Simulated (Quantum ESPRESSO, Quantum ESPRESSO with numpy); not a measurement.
Computed results, one entry a study.

```
KScS2 (invented, CuAu-ordered zincblende type): polar coupling, polarons and mod
1.0
     4.13368    0.00000    0.00000
     0.00000    4.13368    0.00000
     0.00000    0.00000    7.22908
K Sc S
1 1 2
Direct
  0.00000 0.00000 0.00000
  0.50000 0.50000 0.50000
  0.00000 0.50000 0.31399
  0.50000 0.00000 0.68601
# method: DFT PBE, scalar-relativistic, plane waves, GBRV ultrasoft pseudopotentials
# program: Quantum ESPRESSO 7.5 and Quantum ESPRESSO with numpy post-processing
# settings of one run: cutoff 40 Ry, 6×6×4 k-mesh, fixed occupations, acoustic sum rule “simple”, q direction (0, 0, 1)
# notes: The structure was built from a prototype and need not be the compound’s stable phase. The continuum model cannot tell whether a carrier traps itself on a few atoms, as holes do in many halides and oxides. These are closed-form models on parabolic, isotropic bands, good for trends. They leave out intervalley, optical deformation and piezoelectric scattering, so where polar coupling is weak the mobilities can be several times too high, for holes up to ten times. Semilocal functionals usually give gaps that are too small, and light masses that are too light along with them. The structure was built on a prototype and is not known to exist; its stability against other structures was not tested.
# electron polaron: α = 4.45, binding 198 meV, Hellwarth mobility (polar modes) 1.17 cm²/Vs at 300 K
# hole polaron: α = 5.64, binding 259 meV, Hellwarth mobility (polar modes) 0.296 cm²/Vs at 300 K
```

Wall times in the study that this comes from, which may hold more runs than are used here (PBE, KScS2, 4 atoms, cutoff 40 Ry), on shared hosts:

| program | run | k-mesh | dense mesh | hardware | runs | wall time |
| --- | --- | --- | --- | --- | --- | --- |
| Quantum ESPRESSO's pw.x | SCF | 4×4×4 | – | 4 MPI ranks of Arm Neoverse V2 | 1 | 25 s |
| Quantum ESPRESSO's pw.x | cell relaxation | 6×6×4 | – | 4 MPI ranks of Arm Neoverse V2 | 1 | 6.8 min |
| Quantum ESPRESSO's pw.x | SCF | 6×6×4 | – | 4 MPI ranks of Arm Neoverse V2 | 1 | 22 s |
| Quantum ESPRESSO's pw.x | states at fixed density | 14×14×8 | 14×14×8 | 4 MPI ranks of Arm Neoverse V2 | 1 | 65 s |
| Quantum ESPRESSO's pw.x | bands at fixed density | – | – | 4 MPI ranks of Arm Neoverse V2 | 8 | 2.2 to 83 s each |
| Quantum ESPRESSO's pw.x | relaxation of atoms | 4×4×2 | – | 4 MPI ranks of Arm Neoverse V2 | 6 | 37 to 91 s each |
| Quantum ESPRESSO's ph.x | phonons by linear response | 6×6×4 | – | 4 MPI ranks of Arm Neoverse V2 | 1 | 9 min |
| Quantum ESPRESSO's dynmat.x | zone-centre modes, IR and Raman | 6×6×4 | – | 1 thread of Arm Neoverse V2 | 3 | 0.47 s each |

Each time is that of one step. Some steps read the files of earlier runs, which need not all be listed here.

[Launcher and loader lines and one remark on files are left out of these logs.]

[Logs are printed without paths, hosts, clocks, repeated set-up lines and the standing remarks that a program may print on its own settings, such as how far it seeks lower states.]

[Hosts, paths, dates, database ids (printed as entryN), source tags and the programs' standing remarks are cut or masked in the printed files.]
